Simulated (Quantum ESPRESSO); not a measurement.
**Strain and the band edges of Mg3PN (invented, antiperovskite type)**

Wanted: volume and shear deformation potentials of Mg3PN (invented, antiperovskite type), with elastic constants from the same runs. The cell was relaxed beforehand at this level; its volume lies 11.0 % under that of the starting entry.

Program: Quantum ESPRESSO 7.5. Level of theory: DFT LDA, scalar-relativistic, plane waves, PseudoDojo norm-conserving pseudopotentials. Results are calculated unless marked as measured.

### 1. The structure

The structure is cubic, space group Pm-3m (No. 221). The conventional cell has a = 4.110 Å, b = 4.110 Å, c = 4.110 Å, α = 90.00°, β = 90.00°, γ = 90.00°. Nearest to P lie 12 Mg at 2.91 Å. Nearest to N lie 6 Mg at 2.05 Å. Mg has 2 N at 2.05 Å and 4 P at 2.91 Å and 8 Mg at 2.91 Å nearest. Farther neighbours and most contacts between anions are not listed.

### 2. Ground state

The self-consistent density of the unstrained cell, on which its band runs build.

The input, scf.in:

```
 &control
    calculation='scf',
    prefix='x',
    outdir='./tmp',
    pseudo_dir='./pseudo',
    tprnfor=.true.,
    tstress=.true.,
 /
 &system
    ibrav=0,
    nat=5,
    ntyp=3,
    ecutwfc=84.0,
    occupations='fixed',
    nbnd=22,
 /
 &electrons
    conv_thr=1.0d-12,
    mixing_beta=0.7,
    electron_maxstep=100,
 /
ATOMIC_SPECIES
 P      30.9738  P.upf
 N      14.0070  N.upf
 Mg     24.3050  Mg.upf
CELL_PARAMETERS angstrom
     4.109549730    0.000000000    0.000000000
     0.000000000    4.109549730    0.000000000
     0.000000000    0.000000000    4.109549730
ATOMIC_POSITIONS crystal
 P      0.000000000   0.000000000   0.000000000
 N      0.500000000   0.500000000   0.500000000
 Mg     0.500000000   0.500000000   0.000000000
 Mg     0.500000000   0.000000000   0.500000000
 Mg     0.000000000   0.500000000   0.500000000
K_POINTS automatic
 6 6 6 0 0 0
```

Started as:

```sh
> OMP_NUM_THREADS=1 mpirun -n 4 pw.x -nk 4 -in scf.in > scf.out
```

Log:

```text
Program PWSCF v.7.5

     This program is part of the open-source Quantum ESPRESSO suite
     for quantum simulation of materials; please cite
         "P. Giannozzi et al., J. Phys.:Condens. Matter 21 395502 (2009);
         "P. Giannozzi et al., J. Phys.:Condens. Matter 29 465901 (2017);
         "P. Giannozzi et al., J. Chem. Phys. 152 154105 (2020);
     in publications or presentations arising from this work. More details at

     Message from routine setup:
[...]
Total force =     0.000000     Total SCF correction =     0.000000

     Computing stress (Cartesian axis) and pressure

          total   stress  (Ry/bohr**3)                   (kbar)     P=       -0.19
[...]
0.00000000  -0.00000128   0.00000000            0.00       -0.19        0.00
   0.00000000   0.00000000  -0.00000128            0.00        0.00       -0.19

     Writing all to output data dir ./tmp/x.save/ :
     XML data file, charge density, pseudopotentials, collected wavefunctions

   JOB DONE.
[key lines of the parts left out:]
!    total energy              =    -390.61700496 Ry
convergence has been achieved in  14 iterations
```

Run time: 14 s. Hardware: 4 MPI ranks of Arm Neoverse V1, shared host; peak memory 0.1 GiB; 57 s of CPU time.

Numbers from this step:

- free energy: -5314.6151 eV
- energy per atom: -1062.9230 eV
- volume per atom: 13.88 Å³
- pressure: -0.019 GPa
- gap on the ground-state mesh: 1.694 eV

At this level the gap is 1.69 eV on the k-mesh of the self-consistent run, which can miss the band edges.

### 3. Curvature at the band edges

The curvature is taken from levels at small steps around each extremum, in 13 directions and at two step lengths.

The input, bands.in:

```
 &control
  verbosity = 'high'
    calculation='bands',
    prefix='x',
    outdir='./tmp',
    pseudo_dir='./pseudo',
 /
 &system
  nbnd = 31
    ibrav=0,
    nat=5,
    ntyp=3,
    ecutwfc=84.0,
    occupations='fixed',
 /
 &electrons
  diago_full_acc = .true.
  diago_thr_init = 1.0d-9
    conv_thr=1.0d-12,
    mixing_beta=0.7,
    electron_maxstep=100,
 /
ATOMIC_SPECIES
 P      30.9738  P.upf
 N      14.0070  N.upf
 Mg     24.3050  Mg.upf
CELL_PARAMETERS angstrom
     4.109549730    0.000000000    0.000000000
     0.000000000    4.109549730    0.000000000
     0.000000000    0.000000000    4.109549730
ATOMIC_POSITIONS crystal
 P      0.000000000   0.000000000   0.000000000
 N      0.500000000   0.500000000   0.500000000
 Mg     0.500000000   0.500000000   0.000000000
 Mg     0.500000000   0.000000000   0.500000000
 Mg     0.000000000   0.500000000   0.500000000
K_POINTS crystal
 212
   0.000000000  0.000000000  0.000000000 1
   0.005232441  0.000000000  0.000000000 1
   0.000000000  0.005232441  0.000000000 1
   0.000000000  0.000000000  0.005232441 1
   0.003699895  0.003699895  0.000000000 1
   0.003699895 -0.003699895  0.000000000 1
   0.003699895  0.000000000  0.003699895 1
   0.003699895  0.000000000 -0.003699895 1
      [... 204 more points cut here ...]
```

Started as:

```sh
> OMP_NUM_THREADS=1 mpirun -n 4 pw.x -nk 4 -in bands.in > bands.out
```

Log:

```text
[banner, memory and clock lines left out]
Program PWSCF v.7.5

     Atomic positions and unit cell read from directory:
     ./tmp/x.save/

     Message from routine setup:
     using ibrav=0 with symmetry is DISCOURAGED, use correct ibrav instead

     G-vector sticks info

     bravais-lattice index     =            0
     lattice parameter (alat)  =       7.7659  a.u.
     unit-cell volume          =     468.3595 (a.u.)^3
     number of atoms/cell      =            5
     number of atomic types    =            3
     number of electrons       =        40.00
[...]
15.0774  15.0785  17.7233  17.7267  17.7267  18.4405  18.4405

          k = 0.0000 0.0000 0.0052 (  6043 PWs)   bands (ev):

[...]
15.0774  15.0785  17.7233  17.7267  17.7267  18.4405  18.4405

     [... levels at further points cut ...]
          k = 0.0302-0.5302-0.5302 (  6106 PWs)   bands (ev):

[...]
-33.5566 -33.4788 -33.4428 -33.4118  -5.1106  -0.9062   2.7174   2.7491
     5.3643   7.1702   7.2302   7.6703  10.0814  10.8924  12.3176  12.3547
    16.7276  16.7803  17.4475  17.5439  19.3979  19.7241  19.8681

     XML data file, pseudopotentials, collected wavefunctions
```

Wall time 80 s (4 MPI ranks); peak memory 0.08 GiB.

Numbers from this step:

- gap: 1.694 eV
- least direct gap at the extrema: 1.694 eV

Principal masses from central differences at 0.008 and 0.03 1/Å; none where several bands meet, where no mass tensor could be fitted or where the gap at the point is too small for a parabola; 0.04 and 0.08 1/Å away from Γ, extrapolated to zero step, since the plane-wave count jumps with k. Band extrema:

| band | point | k1 | k2 | k3 | valleys in the zone | degeneracy | E - E_VBM (eV) | direct gap there (eV) | m1 (m_e) | m2 (m_e) | m3 (m_e) | DOS mass of one valley (m_e) | conductivity mass (m_e) | non-parabolicity (1/eV) |
| --- | --- | --- | --- | --- | --- | --- | --- | --- | --- | --- | --- | --- | --- | --- |
| conduction | Γ | 0 | 0 | 0 | 1 | 2 | 1.694 | 1.694 | - | - | - | - | - | - |
| conduction | M | 0 | -0.5 | -0.5 | 3 | 1 | 1.824 | 2.268 | 0.256 | 0.256 | 0.351 | 0.284 | 0.281 | - |
| valence | Γ | 0 | 0 | 0 | 1 | 3 | 0 | 1.694 | - | - | - | - | - | - |
| valence | M | 0 | -0.5 | -0.5 | 3 | 1 | -0.4439 | 2.268 | 0.15 | 1.26 | 1.26 | 0.621 | 0.363 | - |

The refined gap is 1.694 eV, within a few meV of the value on the ground-state mesh. The valence top is threefold here, which spin–orbit coupling would split.

### 4. Ground state of the strained cell: uniform, +1 %

Uniform scaling of the cell gives the volume potentials and the stiffness against it.

The cell differs from the one that the last finished run ended in (a 4.110 → 4.151 Å, b 4.110 → 4.151 Å, c 4.110 → 4.151 Å).

scf.in: that of step 2 with these lines changed.

```diff
@@ -17,3 +17,3 @@
  &electrons
-    conv_thr=1.0d-12,
+    conv_thr=1.0d-10,
     mixing_beta=0.7,
@@ -26,5 +26,5 @@
 CELL_PARAMETERS angstrom
-     4.109549730    0.000000000    0.000000000
-     0.000000000    4.109549730    0.000000000
-     0.000000000    0.000000000    4.109549730
+     4.150645227    0.000000000    0.000000000
+     0.000000000    4.150645227    0.000000000
+     0.000000000    0.000000000    4.150645227
 ATOMIC_POSITIONS crystal
```

Started as:

```sh
> OMP_NUM_THREADS=1 mpirun -n 4 pw.x -nk 4 -in scf.in > scf.out
```

Log:

```text
[banner, memory and clock lines left out]
Program PWSCF v.7.5

     Message from routine setup:
     using ibrav=0 with symmetry is DISCOURAGED, use correct ibrav instead

     G-vector sticks info

     bravais-lattice index     =            0
     lattice parameter (alat)  =       7.8436  a.u.
     unit-cell volume          =     482.5512 (a.u.)^3
     number of atoms/cell      =            5
     number of atomic types    =            3
     number of electrons       =        40.00
[...]
atom    5 type  3   force =     0.00000000    0.00000000    0.00000000

     Total force =     0.000000     Total SCF correction =     0.000000

     Computing stress (Cartesian axis) and pressure

          total   stress  (Ry/bohr**3)                   (kbar)     P=      -28.84
[...]
0.00000000  -0.00019607   0.00000000            0.00      -28.84        0.00
   0.00000000   0.00000000  -0.00019607            0.00        0.00      -28.84

     XML data file, charge density, pseudopotentials, collected wavefunctions
[key lines of the parts left out:]
!    total energy              =    -390.61560002 Ry
convergence has been achieved in  14 iterations
```

Elapsed: 15 s, on 4 MPI ranks; peak memory 0.16 GiB; 59 s of CPU time.

The run ends at a pressure of -2.88 GPa.

### 5. Strained cell: uniform, +1 %

The levels at the band extrema in this cell.

The input, bands.in:

```
 &control
  verbosity = 'high'
    calculation='bands',
    prefix='x',
    outdir='./tmp',
    pseudo_dir='./pseudo',
 /
 &system
  nbnd = 29
    ibrav=0,
    nat=5,
    ntyp=3,
    ecutwfc=84.0,
    occupations='fixed',
 /
 &electrons
  diago_full_acc = .true.
  diago_thr_init = 1.0d-9
    conv_thr=1.0d-10,
    mixing_beta=0.7,
    electron_maxstep=100,
 /
ATOMIC_SPECIES
 P      30.9738  P.upf
 N      14.0070  N.upf
 Mg     24.3050  Mg.upf
CELL_PARAMETERS angstrom
     4.150645227    0.000000000    0.000000000
     0.000000000    4.150645227    0.000000000
     0.000000000    0.000000000    4.150645227
ATOMIC_POSITIONS crystal
 P      0.000000000   0.000000000   0.000000000
 N      0.500000000   0.500000000   0.500000000
 Mg     0.500000000   0.500000000   0.000000000
 Mg     0.500000000   0.000000000   0.500000000
 Mg     0.000000000   0.500000000   0.500000000
K_POINTS crystal
 5
   0.000000000  0.000000000  0.000000000 1
   0.000000000  0.500000000  0.500000000 1
   0.500000000  0.000000000  0.500000000 1
   0.500000000  0.500000000  0.000000000 1
   0.000000000  0.000000000  0.000000000 1
```

Started as:

```sh
> OMP_NUM_THREADS=1 mpirun -n 4 pw.x -nk 4 -in bands.in > bands.out
```

Log:

```text
[banner, memory and clock lines left out]
Program PWSCF v.7.5

     Atomic positions and unit cell read from directory:
     ./tmp/x.save/

     Message from routine setup:
     using ibrav=0 with symmetry is DISCOURAGED, use correct ibrav instead

     G-vector sticks info

     bravais-lattice index     =            0
     lattice parameter (alat)  =       7.8436  a.u.
     unit-cell volume          =     482.5512 (a.u.)^3
     number of atoms/cell      =            5
     number of atomic types    =            3
     number of electrons       =        40.00
[...]
k = 0.5000 0.0000 0.5000 (  6256 PWs)   bands (ev):

[...]
16.1894  16.1894  17.1635  17.1635  18.6460

          k = 0.5000 0.5000 0.0000 (  6256 PWs)   bands (ev):

[...]
16.1894  16.1894  17.1635  17.1635  18.6460

     [... levels at further points cut ...]
          k = 0.0000 0.0000 0.0000 (  6235 PWs)   bands (ev):

[...]
-33.9756 -33.8345 -33.8345 -33.8345  -5.9103  -1.6641   4.3177   4.3177
     4.3177   7.8357   7.8357   7.8357   9.5412   9.5412   9.7406  14.7217
    14.7217  14.7217  17.1982  17.1982  17.1982

     XML data file, pseudopotentials, collected wavefunctions
```

It took 3.4 s on 4 MPI ranks; peak memory 0.16 GiB.

From the highest filled level of the list; bands 1 to 20 are filled. Levels at the listed points:

```
 k1   k2   k3  band 18 (eV)  band 19 (eV)  band 20 (eV)  band 21 (eV)  band 22 (eV)  band 23 (eV)
  0    0    0             0             0             0         1.706         1.706         1.905
  0  0.5  0.5       -0.8977       -0.8977       -0.4079         1.742         2.567         4.105
0.5    0  0.5       -0.8977       -0.8977       -0.4079         1.742         2.567         4.105
0.5  0.5    0       -0.8977       -0.8977       -0.4079         1.742         2.567         4.105
  0    0    0             0             0             0         1.706         1.706         1.905
```

### 6. Ground state of the strained cell: uniform, -1 %

The same strain reversed: the difference of the two runs gives the linear term.

The cell differs from the one that the last finished run ended in (a 4.151 → 4.068 Å, b 4.151 → 4.068 Å, c 4.151 → 4.068 Å).

scf.in: that of step 4 with these lines changed.

```diff
@@ -26,5 +26,5 @@
 CELL_PARAMETERS angstrom
-     4.150645227    0.000000000    0.000000000
-     0.000000000    4.150645227    0.000000000
-     0.000000000    0.000000000    4.150645227
+     4.068454233    0.000000000    0.000000000
+     0.000000000    4.068454233    0.000000000
+     0.000000000    0.000000000    4.068454233
 ATOMIC_POSITIONS crystal
```

Started as:

```sh
> OMP_NUM_THREADS=1 mpirun -n 4 pw.x -nk 4 -in scf.in > scf.out
```

Log:

```text
[banner, memory and clock lines left out]
Program PWSCF v.7.5

     Message from routine setup:
     using ibrav=0 with symmetry is DISCOURAGED, use correct ibrav instead

     G-vector sticks info

     bravais-lattice index     =            0
     lattice parameter (alat)  =       7.6883  a.u.
     unit-cell volume          =     454.4487 (a.u.)^3
     number of atoms/cell      =            5
     number of atomic types    =            3
     number of electrons       =        40.00
[...]
atom    5 type  3   force =     0.00000000    0.00000000    0.00000000

     Total force =     0.000000     Total SCF correction =     0.000000

     Computing stress (Cartesian axis) and pressure

          total   stress  (Ry/bohr**3)                   (kbar)     P=       32.49
[...]
0.00000000   0.00022089   0.00000000            0.00       32.49        0.00
   0.00000000   0.00000000   0.00022089            0.00        0.00       32.49

     XML data file, charge density, pseudopotentials, collected wavefunctions
[key lines of the parts left out:]
!    total energy              =    -390.61548449 Ry
convergence has been achieved in  13 iterations
```

It took 14 s on 4 MPI ranks; peak memory 0.16 GiB.

The run ends at a pressure of 3.25 GPa.

### 7. Strained cell: uniform, -1 %

bands.in: that of step 5 with these lines changed.

```diff
@@ -27,5 +27,5 @@
 CELL_PARAMETERS angstrom
-     4.150645227    0.000000000    0.000000000
-     0.000000000    4.150645227    0.000000000
-     0.000000000    0.000000000    4.150645227
+     4.068454233    0.000000000    0.000000000
+     0.000000000    4.068454233    0.000000000
+     0.000000000    0.000000000    4.068454233
 ATOMIC_POSITIONS crystal
```

Started as:

```sh
> OMP_NUM_THREADS=1 mpirun -n 4 pw.x -nk 4 -in bands.in > bands.out
```

Log:

```text
[banner, memory and clock lines left out]
Program PWSCF v.7.5

     Atomic positions and unit cell read from directory:
     ./tmp/x.save/

     Message from routine setup:
     using ibrav=0 with symmetry is DISCOURAGED, use correct ibrav instead

     G-vector sticks info

     bravais-lattice index     =            0
     lattice parameter (alat)  =       7.6883  a.u.
     unit-cell volume          =     454.4487 (a.u.)^3
     number of atoms/cell      =            5
     number of atomic types    =            3
     number of electrons       =        40.00
[...]
k = 0.5000 0.0000 0.5000 (  5912 PWs)   bands (ev):

[...]
17.3678  17.3678  18.2603  18.2603  19.6564

          k = 0.5000 0.5000 0.0000 (  5912 PWs)   bands (ev):

[...]
17.3678  17.3678  18.2603  18.2603  19.6564

     [... levels at further points cut ...]
          k = 0.0000 0.0000 0.0000 (  5887 PWs)   bands (ev):

[...]
-33.1679 -33.0273 -33.0273 -33.0273  -5.4808  -1.1609   4.8459   4.8459
     4.8459   8.5277   8.5277   8.5277  10.2055  10.2055  10.9072  15.4462
    15.4462  15.4462  18.2705  18.2705  18.2705

     XML data file, pseudopotentials, collected wavefunctions
```

Wall time 3.2 s (4 MPI ranks); peak memory 0.16 GiB; 13 s of CPU time.

From the highest filled level of the list; bands 1 to 20 are filled. Levels at the listed points:

```
 k1   k2   k3  band 18 (eV)  band 19 (eV)  band 20 (eV)  band 21 (eV)  band 22 (eV)  band 23 (eV)
  0    0    0             0             0             0         1.678         1.678          2.38
  0  0.5  0.5       -0.9653       -0.9653       -0.4822         1.905         2.698         4.147
0.5    0  0.5       -0.9653       -0.9653       -0.4822         1.905         2.698         4.147
0.5  0.5    0       -0.9653       -0.9653       -0.4822         1.905         2.698         4.147
  0    0    0             0             0             0         1.678         1.678          2.38
```

### 8. Ground state of the strained cell: along z, +1 %

A stretch along z lowers the symmetry: it can split degenerate edges and shift valleys on the z axis against those on x and y.

The cell differs from the one that the last finished run ended in (a 4.068 → 4.110 Å, b 4.068 → 4.110 Å, c 4.068 → 4.151 Å).

scf.in: that of step 6 with these lines changed.

```diff
@@ -26,5 +26,5 @@
 CELL_PARAMETERS angstrom
-     4.068454233    0.000000000    0.000000000
-     0.000000000    4.068454233    0.000000000
-     0.000000000    0.000000000    4.068454233
+     4.109549730    0.000000000    0.000000000
+     0.000000000    4.109549730    0.000000000
+     0.000000000    0.000000000    4.150645227
 ATOMIC_POSITIONS crystal
```

Started as:

```sh
> OMP_NUM_THREADS=1 mpirun -n 4 pw.x -nk 4 -in scf.in > scf.out
```

Log:

```text
[banner, memory and clock lines left out]
Program PWSCF v.7.5

     Message from routine setup:
     using ibrav=0 with symmetry is DISCOURAGED, use correct ibrav instead

     G-vector sticks info

     bravais-lattice index     =            0
     lattice parameter (alat)  =       7.7659  a.u.
     unit-cell volume          =     473.0431 (a.u.)^3
     number of atoms/cell      =            5
     number of atomic types    =            3
     number of electrons       =        40.00
[...]
atom    5 type  3   force =     0.00000000    0.00000000    0.00000000

     Total force =     0.000000     Total SCF correction =     0.000000

     Computing stress (Cartesian axis) and pressure

          total   stress  (Ry/bohr**3)                   (kbar)     P=       -9.99
[...]
0.00000000  -0.00003242   0.00000000            0.00       -4.77        0.00
   0.00000000   0.00000000  -0.00013893            0.00        0.00      -20.44

     XML data file, charge density, pseudopotentials, collected wavefunctions
[key lines of the parts left out:]
!    total energy              =    -390.61668189 Ry
convergence has been achieved in  13 iterations
```

Run time: 27 s. Hardware: 4 MPI ranks; peak memory 0.16 GiB.

The run ends at a pressure of -1.00 GPa.

### 9. Strained cell: along z, +1 %

bands.in: that of step 7 with these lines changed.

```diff
@@ -27,5 +27,5 @@
 CELL_PARAMETERS angstrom
-     4.068454233    0.000000000    0.000000000
-     0.000000000    4.068454233    0.000000000
-     0.000000000    0.000000000    4.068454233
+     4.109549730    0.000000000    0.000000000
+     0.000000000    4.109549730    0.000000000
+     0.000000000    0.000000000    4.150645227
 ATOMIC_POSITIONS crystal
```

Started as:

```sh
> OMP_NUM_THREADS=1 mpirun -n 4 pw.x -nk 4 -in bands.in > bands.out
```

Log:

```text
[banner, memory and clock lines left out]
Program PWSCF v.7.5

     Atomic positions and unit cell read from directory:
     ./tmp/x.save/

     Message from routine setup:
     using ibrav=0 with symmetry is DISCOURAGED, use correct ibrav instead

     G-vector sticks info

     bravais-lattice index     =            0
     lattice parameter (alat)  =       7.7659  a.u.
     unit-cell volume          =     473.0431 (a.u.)^3
     number of atoms/cell      =            5
     number of atomic types    =            3
     number of electrons       =        40.00
[...]
k = 0.5000 0.0000 0.4950 (  6152 PWs)   bands (ev):

[...]
16.5870  16.5986  17.3490  17.5925  18.8762

          k = 0.5000 0.5000 0.0000 (  6176 PWs)   bands (ev):

[...]
16.5468  16.5468  17.6131  17.6131  19.0893

     [... levels at further points cut ...]
          k = 0.0000 0.0000 0.0000 (  6123 PWs)   bands (ev):

[...]
-33.6997 -33.5919 -33.5585 -33.5585  -5.7706  -1.5008   4.4472   4.5097
     4.5097   8.0443   8.0690   8.0690   9.6975   9.8150  10.1250  14.9234
    14.9234  15.0314  17.5115  17.5661  17.5661

     XML data file, pseudopotentials, collected wavefunctions
```

Elapsed: 3.4 s, on 4 MPI ranks; peak memory 0.16 GiB; 13 s of CPU time.

From the highest filled level of the list; bands 1 to 20 are filled. Levels at the listed points:

```
 k1   k2   k3  band 18 (eV)  band 19 (eV)  band 20 (eV)  band 21 (eV)  band 22 (eV)  band 23 (eV)
  0    0    0       -0.0247             0             0         1.629         1.746         2.056
  0  0.5  0.5       -0.9164       -0.9119       -0.4189         1.796         2.647         4.143
0.5    0  0.5       -0.9164       -0.9119       -0.4189         1.796         2.647         4.143
0.5  0.5    0       -0.9565       -0.9565       -0.4806         1.772         2.514         4.046
  0    0    0       -0.0247             0             0         1.629         1.746         2.056
```

(Part 1 of 2 ends here.)

[Launcher and loader lines and one remark on files are left out of these logs.]

[Logs are printed without paths, hosts, clocks, repeated set-up lines and the standing remarks that a program may print on its own settings, such as how far it seeks lower states.]

[Hosts, paths, dates, database ids (printed as entryN), source tags and the programs' standing remarks are cut or masked in the printed files.]
